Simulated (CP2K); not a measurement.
# Core excitations of fluoroethylene carbonate

Aim: the absorption lines of gas-phase fluoroethylene carbonate (F K edge), atom by atom, and how they depend on functional, basis and the core-level correction.

Method: linear-response TDDFT with core-valence separation, all-electron GAPW, in CP2K 2026.2.

## 1. Set-up

Bond lengths: F1–C2 1.356 Å, C2–C3 1.493 Å, C3–O4 1.417 Å, O4–C5 1.367 Å, C5–O6 1.219 Å, C2–O7 1.404 Å, C5–O7 1.363 Å, C2–H8 1.093 Å, C3–H9 1.093 Å, C3–H10 1.095 Å. Angles: F1–C2–C3 110.4°, F1–C2–O7 107.5°, F1–C2–H8 108.9°, C3–C2–O7 104.1°, C3–C2–H8 113.6°, O7–C2–H8 112.2°, C2–C3–O4 102.7°, C2–C3–H9 112.8°, C2–C3–H10 112.6°, O4–C3–H9 110.3°, O4–C3–H10 108.1°, H9–C3–H10 109.9°, C3–O4–C5 106.6°, O4–C5–O6 124.1°.

## 2. Relaxing the start structure

The start structure is a rough guess, built from the bonding pattern.

Contents of run.inp:

```
&GLOBAL
  PROJECT mol
  RUN_TYPE GEO_OPT
  PRINT_LEVEL LOW
  PREFERRED_DIAG_LIBRARY SCALAPACK
&END GLOBAL
&MOTION
  &GEO_OPT
    OPTIMIZER BFGS
    MAX_ITER 60
    MAX_FORCE 6.0E-4
    MAX_DR 6.0E-3
    RMS_DR 3.0E-3
  &END GEO_OPT
&END MOTION
&FORCE_EVAL
  &DFT
    BASIS_SET_FILE_NAME BASIS_MOLOPT_UZH
    POTENTIAL_FILE_NAME POTENTIAL_UZH
    CHARGE 0
    &MGRID
      CUTOFF 320
      REL_CUTOFF 40
    &END MGRID
    &SCF
      EPS_SCF 1.0E-6
      MAX_SCF 60
    &END SCF
    &XC
      &XC_FUNCTIONAL PBE
      &END XC_FUNCTIONAL
    &END XC
  &END DFT
  &SUBSYS
    &CELL
      ABC 12 12 12
      PERIODIC XYZ
    &END CELL
    &TOPOLOGY
      &CENTER_COORDINATES
      &END CENTER_COORDINATES
    &END TOPOLOGY
    &COORD
      F    -1.070800    1.175500   -1.040900
      C    -0.561000    0.761300    0.145500
      C    -0.619400   -0.727300    0.245100
      O     0.573000   -1.131200   -0.406000
      C     1.423900   -0.061700   -0.363100
      O     2.596600   -0.108700   -0.692900
      O     0.813400    1.049600    0.137300
      H    -1.086000    1.275200    0.954800
      H    -1.490700   -1.151900   -0.260000
      H    -0.579000   -1.080800    1.280300
    &END COORD
    &KIND F
      BASIS_SET TZV2P-MOLOPT-PBE-GTH-q7
      POTENTIAL GTH-PBE-q7
    &END KIND
    &KIND C
      BASIS_SET TZV2P-MOLOPT-PBE-GTH-q4
      POTENTIAL GTH-PBE-q4
    &END KIND
    &KIND O
      BASIS_SET TZV2P-MOLOPT-PBE-GTH-q6
      POTENTIAL GTH-PBE-q6
    &END KIND
    &KIND H
      BASIS_SET TZV2P-MOLOPT-PBE-GTH-q1
      POTENTIAL GTH-PBE-q1
    &END KIND
  &END SUBSYS
&END FORCE_EVAL
```

The run is started by

```
> OMP_NUM_THREADS=2 cp2k.psmp -i run.inp -o run.out
```

Numbers of over 12 decimals in the logs are rounded to 6 here.

Output:

```text
 [... set-up and first SCF ...]
    16 DIIS/Diag.  0.19E-05    1.0     0.00000079       -91.1608337982 -3.95E-12
  *** SCF run converged in    16 steps ***
  Electronic density on regular grids:        -39.9999998250        0.0000001750
  Core density on regular grids:               39.9999999983       -0.0000000017
  Total charge density on r-space grids:        0.0000001734
  Total charge density g-space grids:           0.0000001734
  Overlap energy of the core charge distribution:               1.27531e-06
[...]
Total charge density on r-space grids:        0.0000016020
  Total charge density g-space grids:           0.0000016020
  Overlap energy of the core charge distribution:               1.49203e-06
  Self energy of the core charge distribution:               -233.192341
  Core Hamiltonian energy:                                     67.601036
  Hartree energy:                                              95.870392
  Exchange-correlation energy:                                -21.446462
  Total energy:                                               -91.167373
 ENERGY| Total FORCE_EVAL ( QS ) energy [hartree]            -91.167373
```

It took 7.3 min on 2 threads of Arm Neoverse V2, shared host; peak memory 1 GiB; 12 min of CPU time.

The optimisation converged. Bond lengths (Å): F1–C2 1.403, C2–C3 1.523, C2–O7 1.414, C3–O4 1.446, O4–C5 1.367, C5–O6 1.196, C5–O7 1.403, C–H 1.094 to 1.099.

## 3. F K edge, PBEh(45%), aug-cc-pVDZ

One atom of each bonding pattern is excited: F1 (bonded to C).

Contents of run.inp:

```
&GLOBAL
  PROJECT mol
  RUN_TYPE ENERGY
  PRINT_LEVEL LOW
  PREFERRED_DIAG_LIBRARY SCALAPACK
&END GLOBAL
&FORCE_EVAL
  &DFT
    BASIS_SET_FILE_NAME EMSL_BASIS_SETS
    POTENTIAL_FILE_NAME POTENTIAL
    AUTO_BASIS RI_XAS MEDIUM
    CHARGE 0
    &MGRID
      CUTOFF 300
      REL_CUTOFF 50
      NGRIDS 5
    &END MGRID
    &QS
      METHOD GAPW
    &END QS
    &POISSON
      PERIODIC NONE
      PSOLVER WAVELET
    &END POISSON
    &SCF
      SCF_GUESS ATOMIC
      EPS_SCF 1.0E-07
      MAX_SCF 60
    &END SCF
    &XC
      &XC_FUNCTIONAL
        &HYB_GGA_XC_PBEH
          _BETA 0.45
        &END HYB_GGA_XC_PBEH
      &END XC_FUNCTIONAL
      &HF
        FRACTION 0.45
        &MEMORY
          MAX_MEMORY 3600
        &END MEMORY
      &END HF
    &END XC
    &XAS_TDP
      &DONOR_STATES
        DEFINE_EXCITED BY_INDEX
        ATOM_LIST 1
        STATE_TYPES 1s
        N_SEARCH 7
        LOCALIZE
      &END DONOR_STATES
      TAMM_DANCOFF T
      N_EXCITED 30
      GRID F 150 200
      &KERNEL
        RI_REGION 3
        &XC_FUNCTIONAL
          &HYB_GGA_XC_PBEH
            _BETA 0.45
          &END HYB_GGA_XC_PBEH
        &END XC_FUNCTIONAL
        &EXACT_EXCHANGE
          FRACTION 0.45
        &END EXACT_EXCHANGE
      &END KERNEL
    &END XAS_TDP
    &LOCALIZE
    &END LOCALIZE
  &END DFT
  &SUBSYS
    &CELL
      ABC 13 13 13
      PERIODIC NONE
    &END CELL
    &TOPOLOGY
      &CENTER_COORDINATES
      &END CENTER_COORDINATES
    &END TOPOLOGY
    &COORD
      F    -1.136065    1.174984   -1.060593
      C    -0.581248    0.762982    0.160665
      C    -0.624768   -0.756849    0.243516
      O     0.636653   -1.141284   -0.348794
      C     1.472815   -0.060476   -0.344932
      O     2.613026   -0.066869   -0.706824
      O     0.800206    1.063495    0.158791
      H    -1.075340    1.322414    0.962363
      H    -1.441963   -1.183612   -0.346169
      H    -0.663317   -1.114785    1.281977
    &END COORD
    &KIND F
      BASIS_SET aug-cc-pVDZ
      POTENTIAL ALL
    &END KIND
    &KIND C
      BASIS_SET aug-cc-pVDZ
      POTENTIAL ALL
    &END KIND
    &KIND O
      BASIS_SET aug-cc-pVDZ
      POTENTIAL ALL
    &END KIND
    &KIND H
      BASIS_SET aug-cc-pVDZ
      POTENTIAL ALL
    &END KIND
  &END SUBSYS
&END FORCE_EVAL
```

Output:

```text
[banner, memory and clock lines left out]
 [... set-up lines ...]
 [... banner ...]
 TOTAL NUMBERS AND MAXIMUM NUMBERS
  Total number of            - Atomic kinds:                                   4
                             - Atoms:                                         10
                             - Shell sets:                                    71
                             - Shells:                                        78
                             - Primitive Cartesian functions:                140
                             - Cartesian basis functions:                    202
                             - Spherical basis functions:                    188
  Maximum angular momentum of the orbital basis functions:                     2
 SCF PARAMETERS         Density guess:                                    ATOMIC
                        max_scf:                                              60
                        max_scf_history:                                       0
                        max_diis:                                              4
                        eps_scf:                                        1.00E-07
                        eps_scf_history:                                0.00E+00
                        eps_diis:                                       1.00E-01
                        eps_eigval:                                     1.00E-05
                        level_shift [a.u.]:                             0.000000
                        Mixing method:                           DIRECT_P_MIXING
                        No outer SCF
 Extrapolation method: initial_guess
 Number of electrons:                                                         54
 Number of occupied orbitals:                                                 27
 Number of molecular orbitals:                                                27
 Number of orbital functions:                                                188
 Number of independent orbital functions:                                    188
 SCF WAVEFUNCTION OPTIMIZATION
  Step     Update method      Time    Convergence         Total energy    Change
     1 P_Mix/Diag. 0.40E+00   13.2     0.40877592      -442.9650584962 -4.43E+02
     2 P_Mix/Diag. 0.40E+00    2.6     0.24756480      -442.0697195383  8.95E-01
     3 P_Mix/Diag. 0.40E+00    2.7     0.15740479      -441.6651317716  4.05E-01
     4 P_Mix/Diag. 0.40E+00    2.6     0.09928139      -441.4724098686  1.93E-01
     5 DIIS/Diag.  0.80E-02    2.6     0.06981004      -441.3753397309  9.71E-02
     6 DIIS/Diag.  0.39E-02    2.6     0.00268930      -441.2572922270  1.18E-01
     7 DIIS/Diag.  0.18E-02    2.7     0.00109023      -441.2573275568 -3.53E-05
     8 DIIS/Diag.  0.20E-02    2.6     0.00133556      -441.2573309940 -3.44E-06
     9 DIIS/Diag.  0.55E-03    2.6     0.00020468      -441.2573366016 -5.61E-06
    10 DIIS/Diag.  0.23E-03    2.6     0.00012559      -441.2573367881 -1.86E-07
    11 DIIS/Diag.  0.13E-03    2.6     0.00004814      -441.2573368204 -3.23E-08
    12 DIIS/Diag.  0.53E-04    2.6     0.00002419      -441.2573368259 -5.51E-09
    13 DIIS/Diag.  0.12E-04    2.7     0.00000609      -441.2573368275 -1.61E-09
    14 DIIS/Diag.  0.45E-05    2.6     0.00000183      -441.2573368276 -1.03E-10
    15 DIIS/Diag.  0.22E-05    2.7     0.00000099      -441.2573368276 -1.15E-11
    16 DIIS/Diag.  0.16E-05    2.6     0.00000050      -441.2573368276 -2.61E-12
    17 DIIS/Diag.  0.48E-06    2.6     0.00000020      -441.2573368276 -1.25E-12
    18 DIIS/Diag.  0.23E-06    2.7     0.00000010      -441.2573368276  1.71E-13
  *** SCF run converged in    18 steps ***
  Electronic density on regular grids:        -39.8113635279       14.1886364721
  Core density on regular grids:               54.0000000000        0.0000000000
  Hard and soft densities (Lebedev):         -224.8221357185     -210.6334997005
  Total Rho_soft + Rho1_hard - Rho1_soft      -53.9999995460
  Total charge density (r-space):               0.0000004540
  Total Rho_soft + Rho0_soft (g-space):         0.0000002737
  Overlap energy of the core charge distribution:               5.03698e-06
  Self energy of the core charge distribution:               -414.863412
  Core Hamiltonian energy:                                    -44.913287
  Hartree energy:                                             120.598555
  Exchange-correlation energy:                                -12.270512
  Hartree-Fock Exchange energy:                               -23.090821
  GAPW| Exc from hard and soft atomic rho1:                   -17.781930
  GAPW| local Eh = 1 center integrals:                        -48.935935
  Total energy:                                              -441.257337
  !===========================================================================!
  !                              XAS TDP                                      !
  !    Starting TDDFPT driven X-rays absorption spectroscopy calculations     !
  !===========================================================================!
  # Create and initialize the XAS_TDP environment
 LOCALIZE| The spread relative to a set of orbitals is computed
 LOCALIZE| Orbitals to be localized: Those with index between          1 and        7
 LOCALIZE| Spread defined by the Berry phase operator
 LOCALIZE| Optimal unitary transformation generated by Jacobi algorithm
  XAS_TDP| Reference calculation: Restricted Closed-Shell Kohn-Sham
  XAS_TDP| Tamm-Dancoff Approximation (TDA): On
  XAS_TDP| Transition Dipole Representation: VELOCITY
  XAS_TDP| EPS_PGF_XAS: 1.0E-05 (= EPS_PGF_ORB)
  XAS_TDP| EPS_FILTER: 1.0E-10
  XAS_TDP| Radial Grid(s) Info: Kind,  na,  nr
                                   F, 150, 200
  XAS_TDP| RI Region's Radius:  3.00 Ang
  XAS_TDP| XC Kernel Functional(s) used for the kernel:
 [... set-up lines ...]
  XAS_TDP| Exact Exchange Kernel: Yes
  EXACT_EXCHANGE| Scale: 0.450
  EXACT_EXCHANGE| Potential : Coulomb
  EXACT_EXCHANGE| EPS_SCREENING: 1.0E-08
  XAS_TDP| Overlap matrix occupation:  1.00
  # Localizing core orbitals for better identification
    Spread Functional     sum_in -w_i ln(|z_in|^2)    sum_in w_i(1-|z_in|^2)
                          sum_in w_i(1-|z_in|^2)/n
    Initial Spread (Berry) :                 0.4977319781        0.4973026528
                                             0.0710432361
    Localization by iterative Jacobi rotation
    Localization  for spin   1 converged in      2 iterations
    Spread Functional     sum_in -w_i ln(|z_in|^2)    sum_in w_i(1-|z_in|^2)
                          sum_in w_i(1-|z_in|^2)/n
    Total Spread (Berry) :                   0.4973357330        0.4969069609
                                             0.0709867087
  # Diagonalize localized MOs wrt the KS matrix in the subspace of each excited
    atom for better donor state identification.
  # Assign the relevant subset of the    7  lowest energy MOs to excited atoms
                    Associated    Associated        Distance to   MO spread (Ang^2)
  Spin  MO index    atom index     atom kind    MO center (Ang)   -w_i ln(|z_ij|^2)
     1         1             1             F          7.131E-05           1.171E-02
  # Integrating the xc kernel on the atomic grids ...
      Excited atom, natoms in RI_REGION:
                 1                    7
  # Computing the RI 3-center Coulomb integrals ...
  # Computing the RI 3-center Exchange integrals for batch    1(/   1) of 1 atoms of kind: F
  # Start of calculations for donor state of type 1s for atom   1 of kind F
    The following localized MO(s) have been associated with the donor state(s)
    based on the overlap with the components of a minimal STO basis:
                                             Spin   MO index     overlap(sum)
                                                1          1          0.99786
    The next best overlap for spin 1 is 0.00000 for MO with index    1
    Mulliken population analysis retricted to the associated MO(s) yields:
                                                  Spin  MO index     charge
                                                     1         1      0.998
    Calculations done:
    First singlet XAS excitation energy (eV):                683.077192
  !===========================================================================!
  !     End of TDDFPT driven X-rays absorption spectroscopy calculations      !
  !===========================================================================!
 ENERGY| Total FORCE_EVAL ( QS ) energy [hartree]           -441.257337
```

Run time: 64 s. Hardware: 2 threads; peak memory 1.9 GiB.

188 basis functions. The leading line of an atom is its first one with 35 % of the strongest within 2.5 eV of its lowest line over the strength cut. The first lines with a strength over 0.0015, states within 0.01 eV together:

```
            atom  energy (eV)  states  strength, one atom
F1 (bonded to C)       683.08       1              0.0362
                       684.43       1              0.0020
                       684.81       1              0.0047
                       685.41       1              0.0020
                       685.53       1              0.0019
                       686.68       1              0.0034
                       686.95       1              0.0036
```

On this uncorrected scale the thresholds (GW2X ionisation energy less its shift, from the run below) lie at F1 686.4 eV; lines above them are discretised continuum.

Broadened with Gaussians of full width 0.5 eV, alike atoms added (oscillator strength per eV; rows of zeros left out):

```
E (eV)    sum
682.50  0.002
682.75  0.021
683.00  0.063
683.25  0.049
683.50  0.010
684.25  0.003
684.50  0.007
684.75  0.010
685.00  0.008
685.25  0.007
685.50  0.007
685.75  0.003
686.00  0.001
686.25  0.003
686.50  0.008
686.75  0.012
687.00  0.011
687.25  0.007
687.50  0.004
687.75  0.004
688.00  0.003
688.25  0.003
688.50  0.004
688.75  0.004
689.00  0.002
689.25  0.002
689.50  0.011
689.75  0.020
690.00  0.016
690.25  0.005
690.50  0.004
690.75  0.004
691.00  0.001
691.25  0.003
691.50  0.007
691.75  0.009
692.00  0.007
```

## 4. GW2X correction, F K edge

Changed: GW2X switched on. The orbitals of the earlier run with this functional and basis are copied in, so most of the SCF is skipped.

Changes to run.inp since step 3:

```diff
@@ -25,3 +25,3 @@
     &SCF
-      SCF_GUESS ATOMIC
+      SCF_GUESS RESTART
       EPS_SCF 1.0E-07
@@ -64,2 +64,4 @@
       &END KERNEL
+      &GW2X
+      &END GW2X
     &END XAS_TDP
```

Output:

```text
 [... SCF ...]
 Total energy:                                              -441.257337
 [...]
  # Start of calculations for donor state of type 1s for atom   1 of kind F
    The following localized MO(s) have been associated with the donor state(s)
    based on the overlap with the components of a minimal STO basis:
                                             Spin   MO index     overlap(sum)
                                                1          1          0.99786
    The next best overlap for spin 1 is 0.00000 for MO with index    1
    Mulliken population analysis retricted to the associated MO(s) yields:
                                                  Spin  MO index     charge
                                                     1         1      0.998
    - GW2X correction for donor MO with spin  1 and MO index    1:
                             iteration                convergence (eV)
                                     1                       19.488410
                                     2                        4.449995
                                     3                        0.087359
                                     4                        0.000029
      Final GW2X shift for this donor MO (eV):   6.265102
    Calculations done:
    First singlet XAS excitation energy (eV):                689.342295
    Ionization potentials for XPS (GW2X):                    692.714707
  !===========================================================================!
  !     End of TDDFPT driven X-rays absorption spectroscopy calculations      !
  !===========================================================================!
 ENERGY| Total FORCE_EVAL ( QS ) energy [hartree]           -439.427010
```

It took 21 s on 2 threads; peak memory 2 GiB; 36 s of CPU time.

The closing ENERGY line (-439.427 Ha) differs from the SCF total energy (-441.257 Ha); it is printed after the GW2X step and isn't used here.

Against PBEh(45%) in aug-cc-pVDZ, the leading line moves by +6.26 eV, to 689.34 eV.

```
atom  GW2X shift (eV)  core ionisation energy (eV)  leading line (eV)  term value (eV)
  F1             6.27                       692.71             689.34             3.37
```

## 5. Another functional, F K edge

Changed: functional from PBEh(45%) to PBE.

Changes to run.inp since step 3:

```diff
@@ -31,12 +31,5 @@
       &XC_FUNCTIONAL
-        &HYB_GGA_XC_PBEH
-          _BETA 0.45
-        &END HYB_GGA_XC_PBEH
+        &PBE
+        &END PBE
       &END XC_FUNCTIONAL
-      &HF
-        FRACTION 0.45
-        &MEMORY
-          MAX_MEMORY 3600
-        &END MEMORY
-      &END HF
     &END XC
@@ -56,9 +49,5 @@
         &XC_FUNCTIONAL
-          &HYB_GGA_XC_PBEH
-            _BETA 0.45
-          &END HYB_GGA_XC_PBEH
+          &PBE
+          &END PBE
         &END XC_FUNCTIONAL
-        &EXACT_EXCHANGE
-          FRACTION 0.45
-        &END EXACT_EXCHANGE
       &END KERNEL
```

Output:

```text
 [... SCF ...]
 Total energy:                                              -441.254368
 [...]
  # Start of calculations for donor state of type 1s for atom   1 of kind F
    The following localized MO(s) have been associated with the donor state(s)
    based on the overlap with the components of a minimal STO basis:
                                             Spin   MO index     overlap(sum)
                                                1          1          0.99717
    The next best overlap for spin 1 is 0.00000 for MO with index    1
    Mulliken population analysis retricted to the associated MO(s) yields:
                                                  Spin  MO index     charge
                                                     1         1      0.997
    Calculations done:
    First singlet XAS excitation energy (eV):                660.426221
  !===========================================================================!
  !     End of TDDFPT driven X-rays absorption spectroscopy calculations      !
  !===========================================================================!
 ENERGY| Total FORCE_EVAL ( QS ) energy [hartree]           -441.254368
```

Elapsed: 44 s, on 2 threads; peak memory 1.2 GiB; 67 s of CPU time.

Against PBEh(45%) in aug-cc-pVDZ, the leading line moves by -20.95 eV, to 662.13 eV; the strength of F1's goes from 0.0362 to 0.0059, so the two may not be the same state. The next line of F1 over the strength cut lies 1.78 eV higher, against 1.35.

(Continued in part 2 of 2.)

[Banner, clock and machine lines of the logs are left out without a mark of their own.]

[Logs are printed without paths, hosts, clocks, repeated set-up lines and the standing remarks that a program may print on its own settings, such as how far it seeks lower states.]

[Hosts, paths, dates, database ids (printed as entryN), source tags and the programs' standing remarks are cut or masked in the printed files.]
